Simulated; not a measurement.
# Calculated records

Some values are withheld and marked by numbers in brackets.

Stack of 1T-SiS2 under 2H-MoSe2, shifted by two thirds of the diagonal in a perpendicular field. The cell holds 6 atoms: 2 S, 1 Si, 2 Se and 1 Mo. Cell: a = 3.277 Å, b = 3.277 Å, c = 27.144 Å, α = 90.0°, β = 90.0°, γ = 120.0°. Regions: layer 1: 1T-SiS2, 3 atoms (2 S and 1 Si); layer 2: 2H-MoSe2, 3 atoms (2 Se and 1 Mo). Vacuum lies along c. The calculation used plane-wave DFT, PBE-D3(BJ), built-in PAW (and 4 further levels or steps), with cutoff 420 eV, 18×18×1 k-mesh, smearing width 0.02585 eV, 2 layers, stack of 1T-SiS2 under 2H-MoSe2, shifted by two thirds of the diagonal in one of its runs. The gap without field is 0.129 eV. The ionisation energy, upper face is 5.27 eV, the electron affinity, upper face is 5.14 eV and the step between the vacuum levels is 0.105 eV. The equivalent conductor thickness, atoms held is 10.6 Å. The largest split over 2k that stays linear in k at 0 V/Å is 0.0918 eV Å. The largest split over 2k that stays linear in k at -0.2 V/Å is [1]. It took 11 runs, 12 min in all on 4 threads of Arm Neoverse N1, shared host (the runs of this entry). The program's warnings: xc potential rough in thin density. Semilocal functionals give gaps that are too small, and excitons are not included. The field series itself is without spin-orbit coupling.

```xyz
6
Lattice="3.2769 0.0000 0.0000 -1.6385 2.8379 0.0000 0.0000 0.0000 27.1436" Properties=species:S:1:pos:R:3
S     1.6385    0.9460    9.0000
Si    0.0000    0.0000   10.3218
S     0.0000    1.8919   11.6432
Se    0.0000    0.0000   14.7922
Mo    1.6385    0.9460   16.4664
Se    0.0000    0.0000   18.1436
```

**Question.** What are the withheld values?

[1] largest split over 2k that stays linear in k at -0.2 V/Å (1T-SiS2 under 2H-MoSe2, AC): 0.110 eV Å. The two faces differ: the vacuum level above lies 0.11 eV higher than the one below.

[Logs are printed without paths, hosts, clocks, repeated set-up lines and the standing remarks that a program may print on its own settings, such as how far it seeks lower states.]

[Hosts, paths, dates, database ids (printed as entryN), source tags and the programs' standing remarks are cut or masked in the printed files.]

[Maps of the electrostatic potential energy from the program leave out the sawtooth potential of an applied field or a dipole correction, so their vacuum need not be flat; planar profiles and work functions include it.]
